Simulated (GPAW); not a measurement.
**Work function of Cr2NO2 MXene monolayer at several levels**

How far do functional and basis move the work function of Cr2NO2 MXene monolayer?

Method: GPAW, PAW setups; layer in a repeated cell with vacuum, relaxation of atoms and in-plane cell, in the first sound run; inputs show where later runs differ, in GPAW 26.7.0.

### 1. Set-up

The cell holds 5 atoms: 2 O, 2 Cr and 1 N. Cell: a = 2.764 Å, b = 2.764 Å, c = 20.284 Å, α = 90.0°, β = 90.0°, γ = 120.0°. Vacuum lies along c.

As a file:

```cif
data_structure
_symmetry_space_group_name_H-M 'P 1'
_symmetry_Int_Tables_number 1
_cell_length_a 2.7645
_cell_length_b 2.7645
_cell_length_c 20.2835
_cell_angle_alpha 90.000
_cell_angle_beta 90.000
_cell_angle_gamma 120.000
_cell_volume 134.25
loop_
_atom_site_label
_atom_site_type_symbol
_atom_site_fract_x
_atom_site_fract_y
_atom_site_fract_z
_atom_site_occupancy
O1 O 0.33333 0.66667 0.39441 1
Cr2 Cr 0.66667 0.33333 0.44622 1
N3 N 0.00000 0.00000 0.50000 1
Cr4 Cr 0.33333 0.66667 0.55378 1
O5 O 0.66667 0.33333 0.60559 1
```

### 2. Relaxation

The atoms are relaxed first, since the surface dipole, and with it the work function, follows the positions of the outer layers.

run.py

```python
import json
import numpy as np
from ase import Atoms
from ase.filters import FrechetCellFilter
from ase.optimize import BFGS
from gpaw import GPAW, PW

slab = Atoms(
    ['O', 'Cr', 'N', 'Cr', 'O'],
    positions=[
        [-0.00000, 1.59607, 8.00000],
        [1.38224, 0.79804, 9.05094],
        [0.00000, 0.00000, 10.14173],
        [-0.00000, 1.59607, 11.23252],
        [1.38224, 0.79804, 12.28346]],
    cell=[[2.76448, 0.0, 0.0], [-1.38224, 2.39411, 0.0], [0.0, 0.0, 20.2835]],
    pbc=[True, True, True],
    magmoms=[0.0, 2.0, 0.0, 2.0, 0.0])

slab.calc = GPAW(mode=PW(600), xc='PBE', kpts={'size': (12, 12, 1), 'gamma': True},
                 occupations={'name': 'fermi-dirac', 'width': 0.05}, nbands='160%',
                 convergence={'density': 1e-05}, maxiter=200,
                 symmetry={'tolerance': 1e-3}, txt='slab.txt')
result = {}
# The in-plane cell is free; stress needs a cell that repeats along all three vectors
path = []
opt = BFGS(FrechetCellFilter(slab, mask=[1, 1, 0, 0, 0, 1]), maxstep=0.2)
opt.attach(lambda: path.append((slab.get_potential_energy(), slab.positions.tolist(), slab.get_forces().tolist())))
result['relaxed'] = bool(opt.run(fmax=0.02, steps=45))
result['path'] = path
result['cell'] = slab.cell.tolist()
print('in-plane lattice', slab.cell.cellpar().round(4)[[0, 1, 5]])
energy = slab.get_potential_energy()
fermi = slab.calc.get_fermi_level()
v = slab.calc.get_electrostatic_potential().mean((0, 1)) - fermi
n = slab.calc.get_pseudo_density().mean((0, 1))
L = slab.cell[2, 2]
z = np.arange(len(v)) * L / len(v)
low, high = slab.positions[:, 2].min(), slab.positions[:, 2].max()
below, above = np.interp([low - 5.8, high + 5.8], z, v)
slopes = [np.interp(x, z, np.gradient(v, z)) for x in (low - 5.8, high + 5.8)]
eps = np.array([[slab.calc.get_eigenvalues(k, s) for k in range(len(slab.calc.get_ibz_k_points()))]
                for s in range(slab.calc.get_number_of_spins())]) - fermi
top, bottom = eps[eps < 0].max(), eps[eps > 0].min()
dipole = slab.get_dipole_moment()[2]
print(f'energy {energy:.4f} eV, Fermi level {fermi:.4f} eV, dipole {dipole:.5f} e A')
print(f'potential 5.8 A off the faces, from the Fermi level: lower {below:.4f} eV, upper {above:.4f} eV')
print(f'slope of the potential there: lower {slopes[0]:.5f}, upper {slopes[1]:.5f} eV/A')
print(f'nearest levels on the mesh: {top:.4f} and {bottom:.4f} eV')
print('magnetic moment', round(slab.get_magnetic_moment(), 3))
result.update(energy=energy, fermi=fermi, dipole=dipole, below=below, above=above, slopes=slopes, edges=[top, bottom],
              z=z.tolist(), v=v.tolist(), n=n.tolist(), positions=slab.positions.tolist(),
              forces=slab.get_forces(apply_constraint=False).tolist(), moments=slab.get_magnetic_moments().tolist())
json.dump(result, open('result.json', 'w'))
```

Command:

```bash
$ OMP_NUM_THREADS=1 OPENBLAS_NUM_THREADS=1 python run.py
```

The program printed:

```text
Step          Energy          fmax
BFGS:    0      -41.968438        2.505365
BFGS:    1      -42.208265        1.686657
BFGS:    2      -42.921828        1.135982
BFGS:    3      -42.908732        2.870053
BFGS:    4      -43.185856        0.673879
BFGS:    5      -43.195503        0.308941
BFGS:    6      -43.208878        0.206289
BFGS:    7      -43.227748        0.222322
BFGS:    8      -43.236721        0.242014
BFGS:    9      -43.258673        0.202215
BFGS:   10      -43.269848        0.098178
BFGS:   11      -43.269609        0.025601
BFGS:   12      -43.266715        0.003270
in-plane lattice [  2.9087   2.9087 120.    ]
energy -43.2530 eV, Fermi level -1.7400 eV, dipole -0.00030 e A
potential 5.8 A off the faces, from the Fermi level: lower 6.3947 eV, upper 6.3975 eV
slope of the potential there: lower -0.00129, upper 0.00002 eV/A
nearest levels on the mesh: -0.0024 and 0.0078 eV
magnetic moment 5.0
```

Elapsed: 28 min, on 1 thread of Arm Neoverse V1, shared host; peak memory 0.67 GiB.

This step gave:

| Quantity | Value |
| --- | --- |
| dipole along the normal | -2.96e-4 e·Å |
| levels nearest the Fermi level on the mesh | -0.002371, 0.007840 eV from the Fermi level |
| site moments | -0.02132, 2.391, -0.02245, 2.391, -0.02132 μB |
| sum of the site moments | 4.717 μB |

The electrostatic potential energy of an electron (without an applied field's), less the Fermi level, planar mean oscillates, so the rows of the table below give means over windows of 1.35 Å about each position, cut where the curve ends. Its maxima inside the range that stand out by 2 % of the span (Å: eV): 8.3: -11.5, 9.6: -5.21, 10.6: -5.21, 12.0: -11.5. Its minima: 8.0: -13.4, 8.9: -18.3, 10.1: -13.4, 11.4: -18.3, 12.3: -13.3.

Electrostatic potential energy of an electron (without an applied field's), less the Fermi level, planar mean against z; means over each step:

| z (Å) | electrostatic potential energy of an electron (without an applied field's), less the Fermi level, planar mean (eV) |
| --- | --- |
| 0.68 | 6.40 |
| 2.03 | 6.39 |
| 3.38 | 6.39 |
| 4.73 | 6.39 |
| 6.08 | 6.32 |
| 7.43 | -0.952 |
| 8.78 | -13.8 |
| 10.13 | -8.04 |
| 11.48 | -13.6 |
| 12.83 | -1.41 |
| 14.18 | 6.32 |
| 15.53 | 6.40 |
| 16.88 | 6.40 |
| 18.23 | 6.40 |
| 19.58 | 6.40 |

The pseudo valence density, planar mean oscillates, so the rows of the table below give means over windows of 1 Å about each position, cut where the curve ends. Its maxima inside the range that stand out by 2 % of the span (Å: e/Å³): 7.9: 1.06, 10.1: 0.762, 12.3: 1.06. Its minima: 9.3: 0.467, 11.0: 0.467.

Table of pseudo valence density, planar mean by z; means over each step:

| z (Å) | pseudo valence density, planar mean (e/Å³) |
| --- | --- |
| 5 | 7.2e-5 |
| 6 | 0.00272 |
| 7 | 0.124 |
| 8 | 0.848 |
| 9 | 0.592 |
| 10 | 0.668 |
| 11 | 0.551 |
| 12 | 0.858 |
| 13 | 0.305 |
| 14 | 0.00774 |
| 15 | 2.0e-4 |
| 16 | 6.3e-6 |

Site moment by atom:

| atom | site moment (μB) |
| --- | --- |
| O1 | -0.02 |
| Cr2 | 2.39 |
| N3 | -0.02 |
| Cr4 | 2.39 |
| O5 | -0.02 |

The relaxation lowered the energy of the cell by 1.31 eV (energies extrapolated to zero smearing; the optimiser's log prints free energies). The largest force left on a free atom is 5.9e-4 eV/Å.

### 3. The slab's potential

With the geometry fixed, the planar mean of the potential gives the vacuum level on each side.

This step: GPAW, PAW setups; slab in vacuum (GPAW 26.7.0).

The cell differs from the one that the last finished run ended in (c 20.284 → 20.374 Å).

Changes to run.py since step 2:

```diff
@@ -3,4 +3,2 @@
 from ase import Atoms
-from ase.filters import FrechetCellFilter
-from ase.optimize import BFGS
 from gpaw import GPAW, PW
@@ -10,24 +8,17 @@
     positions=[
-        [-0.00000, 1.59607, 8.00000],
-        [1.38224, 0.79804, 9.05094],
-        [0.00000, 0.00000, 10.14173],
-        [-0.00000, 1.59607, 11.23252],
-        [1.38224, 0.79804, 12.28346]],
-    cell=[[2.76448, 0.0, 0.0], [-1.38224, 2.39411, 0.0], [0.0, 0.0, 20.2835]],
-    pbc=[True, True, True],
+        [-0.00000, 1.67933, 8.00000],
+        [1.45434, 0.83967, 8.90347],
+        [0.00000, -0.00000, 10.18689],
+        [-0.00000, 1.67933, 11.47031],
+        [1.45434, 0.83967, 12.37379]],
+    cell=[[2.90868, -0.0, 0.0], [-1.45434, 2.519, 0.0], [0.0, 0.0, 20.3738]],
+    pbc=[True, True, False],
     magmoms=[0.0, 2.0, 0.0, 2.0, 0.0])
 
-slab.calc = GPAW(mode=PW(600), xc='PBE', kpts={'size': (12, 12, 1), 'gamma': True},
+slab.calc = GPAW(mode=PW(500), xc='PBE', kpts={'size': (12, 12, 1), 'gamma': True},
                  occupations={'name': 'fermi-dirac', 'width': 0.05}, nbands='160%',
                  convergence={'density': 1e-05}, maxiter=200,
+                 poissonsolver={'dipolelayer': 'xy'},
                  symmetry={'tolerance': 1e-3}, txt='slab.txt')
 result = {}
-# The in-plane cell is free; stress needs a cell that repeats along all three vectors
-path = []
-opt = BFGS(FrechetCellFilter(slab, mask=[1, 1, 0, 0, 0, 1]), maxstep=0.2)
-opt.attach(lambda: path.append((slab.get_potential_energy(), slab.positions.tolist(), slab.get_forces().tolist())))
-result['relaxed'] = bool(opt.run(fmax=0.02, steps=45))
-result['path'] = path
-result['cell'] = slab.cell.tolist()
-print('in-plane lattice', slab.cell.cellpar().round(4)[[0, 1, 5]])
 energy = slab.get_potential_energy()
```

The program printed:

```text
energy -42.1322 eV, Fermi level -1.7472 eV, dipole -0.00007 e A
potential 5.8 A off the faces, from the Fermi level: lower 6.3853 eV, upper 6.3903 eV
slope of the potential there: lower -0.00096, upper 0.00096 eV/A
nearest levels on the mesh: -0.0051 and 0.0119 eV
magnetic moment 5.0
```

Wall time 91 s (1 thread); peak memory 0.26 GiB.

Numbers from this step:

```yaml
dipole_along_the_normal: -7.02e-5 e·Å
levels_nearest_the_fermi_level_on_the_mesh: -0.005054, 0.01187 eV from the Fermi level
upper_work_function: 6.390 eV
lower_work_function: 6.385 eV
site_moments: -0.02148, 2.390, -0.02248, 2.390, -0.02148 μB
sum_of_the_site_moments: 4.715 μB
```

The electrostatic potential energy of an electron (without an applied field's), less the Fermi level, planar mean oscillates, so the rows of the table below give means over windows of 1.41 Å about each position, cut where the curve ends. Its maxima inside the range that stand out by 2 % of the span (Å: eV): 8.3: -11.6, 9.7: -5.27, 10.7: -5.27, 12.1: -11.6. Its minima: 8.1: -13.2, 8.9: -18.3, 10.2: -13.4, 11.5: -18.3, 12.3: -13.2.

The electrostatic potential energy of an electron (without an applied field's), less the Fermi level, planar mean by z; means over each step:

| z (Å) | electrostatic potential energy of an electron (without an applied field's), less the Fermi level, planar mean (eV) |
| --- | --- |
| 0.70 | 6.39 |
| 2.11 | 6.39 |
| 3.52 | 6.38 |
| 4.93 | 6.38 |
| 6.34 | 6.22 |
| 7.75 | -4.67 |
| 9.16 | -12.1 |
| 10.57 | -9.55 |
| 11.98 | -13.2 |
| 13.39 | 4.60 |
| 14.80 | 6.38 |
| 16.21 | 6.39 |
| 17.62 | 6.39 |
| 19.03 | 6.39 |

Table of pseudo valence density, planar mean by z:

| z (Å) | pseudo valence density, planar mean (e/Å³) |
| --- | --- |
| 0.00 | 0 |
| 0.57 | 1.7e-6 |
| 1.13 | 0 |
| 1.70 | 1.6e-6 |
| 2.26 | 0 |
| 2.64 | 0 |
| 3.21 | 1.6e-6 |
| 3.77 | 2.4e-6 |
| 4.34 | 5.5e-6 |
| 4.90 | 3.0e-5 |
| 5.47 | 2.0e-4 |
| 6.04 | 0.00148 |
| 6.60 | 0.0120 |
| 7.17 | 0.108 |
| 7.55 | 0.447 |
| 8.11 | 1.05 |
| 8.68 | 0.681 |
| 9.24 | 0.499 |
| 9.81 | 0.625 |
| 10.38 | 0.731 |
| 10.94 | 0.459 |
| 11.51 | 0.681 |
| 12.07 | 0.899 |
| 12.64 | 0.755 |
| 13.02 | 0.223 |
| 13.58 | 0.0244 |
| 14.15 | 0.00287 |
| 14.71 | 3.7e-4 |
| 15.28 | 5.1e-5 |
| 15.85 | 9.7e-6 |
| 16.41 | 2.6e-6 |
| 16.98 | 1.6e-6 |
| 17.54 | 1.5e-6 |
| 17.92 | 1.5e-6 |
| 18.49 | 0 |
| 19.05 | 1.7e-6 |
| 19.62 | 0 |
| 20.19 | 1.8e-6 |

Force by atom:

| atom | x (eV/Å) | y (eV/Å) | z (eV/Å) | size |
| --- | --- | --- | --- | --- |
| O1 | 0.0000 | 0.0000 | -0.0590 | 0.0590 |
| Cr2 | 0.0000 | 0.0000 | -0.0197 | 0.0197 |
| N3 | 0.0000 | 0.0000 | 0.0000 | 0.0000 |
| Cr4 | 0.0000 | 0.0000 | 0.0197 | 0.0197 |
| O5 | 0.0000 | 0.0000 | 0.0590 | 0.0590 |

The potential is flat to 9.6e-4 eV/Å where it is read, so the vacuum is wide enough.

### 4. OptPBE vdW: xc = "optPBE-vdW"

The same geometry under optPBE-vdW, to see how far the functional moves the levels against the vacuum (the van der Waals functionals take revPBE setups).

Changes to run.py since step 3:

```diff
@@ -17,3 +17,3 @@
 
-slab.calc = GPAW(mode=PW(500), xc='PBE', kpts={'size': (12, 12, 1), 'gamma': True},
+slab.calc = GPAW(mode=PW(500), xc='optPBE-vdW', kpts={'size': (12, 12, 1), 'gamma': True},
                  occupations={'name': 'fermi-dirac', 'width': 0.05}, nbands='160%',
```

The program printed:

```text
energy -65.4826 eV, Fermi level -1.9846 eV, dipole -0.00007 e A
potential 5.8 A off the faces, from the Fermi level: lower 6.6711 eV, upper 6.6761 eV
slope of the potential there: lower -0.00098, upper 0.00098 eV/A
nearest levels on the mesh: -0.0458 and 0.0023 eV
magnetic moment 5.0
```

Wall time 93 s (1 thread); peak memory 0.39 GiB.

This step gave:

* dipole along the normal: -7.13e-5 e·Å
* levels nearest the Fermi level on the mesh: -0.04579, 0.002295 eV from the Fermi level
* upper work function: 6.676 eV
* lower work function: 6.671 eV
* site moments: -0.01840, 2.389, -0.02166, 2.389, -0.01840 μB
* sum of the site moments: 4.719 μB

The electrostatic potential energy of an electron (without an applied field's), less the Fermi level, planar mean oscillates, so the rows of the table below give means over windows of 1.41 Å about each position, cut where the curve ends. Its maxima inside the range that stand out by 2 % of the span (Å: eV): 8.3: -11.4, 9.7: -5.20, 10.7: -5.20, 12.1: -11.4. Its minima: 8.1: -13.1, 8.9: -18.1, 10.2: -13.3, 11.5: -18.1, 12.3: -13.1.

Table of electrostatic potential energy of an electron (without an applied field's), less the Fermi level, planar mean by z; means over each step:

z (Å), electrostatic potential energy of an electron (without an applied field's), less the Fermi level, planar mean (eV) and a bar from the least value:
```
     0.70        6.7 ##############################
     2.11        6.7 ##############################
     3.52        6.7 ##############################
     4.93        6.7 ##############################
     6.34        6.5 ##############################
     7.75       -4.5 #############
     9.16      -12.0 ##
    10.57       -9.5 #####
    11.98      -13.0 
    13.39        4.8 ###########################
    14.80        6.7 ##############################
    16.21        6.7 ##############################
    17.62        6.7 ##############################
    19.03        6.7 ##############################
```

Table of pseudo valence density, planar mean by z:

z (Å), pseudo valence density, planar mean (e/Å³) and a bar:
```
     0.00       0.00 
     0.57       0.00 
     1.13       0.00 
     1.70       0.00 
     2.26       0.00 
     2.64       0.00 
     3.21       0.00 
     3.77       0.00 
     4.34       0.00 
     4.90       0.00 
     5.47       0.00 
     6.04       0.00 
     6.60       0.01 
     7.17       0.11 ###
     7.55       0.45 #############
     8.11       1.05 ##############################
     8.68       0.68 ####################
     9.24       0.50 ##############
     9.81       0.62 ##################
    10.38       0.73 #####################
    10.94       0.46 #############
    11.51       0.68 ####################
    12.07       0.90 ##########################
    12.64       0.75 ######################
    13.02       0.22 ######
    13.58       0.02 #
    14.15       0.00 
    14.71       0.00 
    15.28       0.00 
    15.85       0.00 
    16.41       0.00 
    16.98       0.00 
    17.54       0.00 
    17.92       0.00 
    18.49       0.00 
    19.05       0.00 
    19.62       0.00 
    20.19       0.00
```

Force by atom:

| atom | x (eV/Å) | y (eV/Å) | z (eV/Å) | size |
| --- | --- | --- | --- | --- |
| O1 | 0.000 | 0.000 | -0.275 | 0.275 |
| Cr2 | 0.000 | 0.000 | -0.096 | 0.096 |
| N3 | 0.000 | 0.000 | 0.000 | 0.000 |
| Cr4 | 0.000 | 0.000 | 0.096 | 0.096 |
| O5 | 0.000 | 0.000 | 0.275 | 0.275 |

The upper face's work function is 6.676 eV, against 6.390 eV in the first plane-wave PBE run at this geometry.

### 5. Self-consistent run: xc = "RPBE"

The same geometry under RPBE, to see how far the functional moves the levels against the vacuum.

Changes to run.py since step 4:

```diff
@@ -17,3 +17,3 @@
 
-slab.calc = GPAW(mode=PW(500), xc='optPBE-vdW', kpts={'size': (12, 12, 1), 'gamma': True},
+slab.calc = GPAW(mode=PW(500), xc='RPBE', kpts={'size': (12, 12, 1), 'gamma': True},
                  occupations={'name': 'fermi-dirac', 'width': 0.05}, nbands='160%',
```

The program printed:

```text
energy -39.9742 eV, Fermi level -1.6403 eV, dipole -0.00007 e A
potential 5.8 A off the faces, from the Fermi level: lower 6.2716 eV, upper 6.2766 eV
slope of the potential there: lower -0.00095, upper 0.00095 eV/A
nearest levels on the mesh: -0.0055 and 0.0166 eV
magnetic moment 5.0
```

Wall time 85 s (1 thread); peak memory 0.26 GiB.

Numbers from this step:

| Quantity | Value |
| --- | --- |
| dipole along the normal | -7.10e-5 e·Å |
| levels nearest the Fermi level on the mesh | -0.005505, 0.01659 eV from the Fermi level |
| upper work function | 6.277 eV |
| lower work function | 6.272 eV |
| site moments | -0.03065, 2.410, -0.02949, 2.410, -0.03065 μB |
| sum of the site moments | 4.730 μB |

The upper face's work function is 6.277 eV, against 6.390 eV in the first plane-wave PBE run at this geometry.

### 6. Self-consistent run: xc = "revPBE"

The same geometry under revPBE, to see how far the functional moves the levels against the vacuum.

Changes to run.py since step 5:

```diff
@@ -17,3 +17,3 @@
 
-slab.calc = GPAW(mode=PW(500), xc='RPBE', kpts={'size': (12, 12, 1), 'gamma': True},
+slab.calc = GPAW(mode=PW(500), xc='revPBE', kpts={'size': (12, 12, 1), 'gamma': True},
                  occupations={'name': 'fermi-dirac', 'width': 0.05}, nbands='160%',
```

The program printed:

```text
energy -40.3049 eV, Fermi level -1.6469 eV, dipole -0.00007 e A
potential 5.8 A off the faces, from the Fermi level: lower 6.2711 eV, upper 6.2762 eV
slope of the potential there: lower -0.00095, upper 0.00095 eV/A
nearest levels on the mesh: -0.0057 and 0.0150 eV
magnetic moment 5.0
```

The job ended after 85 s (1 thread; peak memory 0.26 GiB).

Numbers from this step:

```
dipole along the normal                    : -7.07e-5 e·Å
levels nearest the Fermi level on the mesh : -0.005713, 0.01500 eV from the Fermi level
upper work function                        : 6.276 eV
lower work function                        : 6.271 eV
site moments                               : -0.02844, 2.405, -0.02777, 2.405, -0.02844 μB
sum of the site moments                    : 4.725 μB
```

The electrostatic potential energy of an electron (without an applied field's), less the Fermi level, planar mean oscillates, so the rows of the table below give means over windows of 1.41 Å about each position, cut where the curve ends. Its maxima inside the range that stand out by 2 % of the span (Å: eV): 8.3: -11.6, 9.7: -5.34, 10.7: -5.34, 12.1: -11.6. Its minima: 8.1: -13.3, 8.9: -18.3, 10.2: -13.5, 11.5: -18.3, 12.3: -13.3.

Electrostatic potential energy of an electron (without an applied field's), less the Fermi level, planar mean against z; means over each step:

z (Å), electrostatic potential energy of an electron (without an applied field's), less the Fermi level, planar mean (eV) and a bar from the least value:
```
     0.70        6.3 ##############################
     2.11        6.3 ##############################
     3.52        6.3 ##############################
     4.93        6.3 ##############################
     6.34        6.1 ##############################
     7.75       -4.8 #############
     9.16      -12.2 ##
    10.57       -9.6 ######
    11.98      -13.3 
    13.39        4.5 ###########################
    14.80        6.3 ##############################
    16.21        6.3 ##############################
    17.62        6.3 ##############################
    19.03        6.3 ##############################
```

The upper face's work function is 6.276 eV, against 6.390 eV in the first plane-wave PBE run at this geometry.

(Continued in part 2 of 2.)

[Logs are printed without paths, hosts, clocks, repeated set-up lines and the standing remarks that a program may print on its own settings, such as how far it seeks lower states.]

[Hosts, paths, dates, database ids (printed as entryN), source tags and the programs' standing remarks are cut or masked in the printed files.]
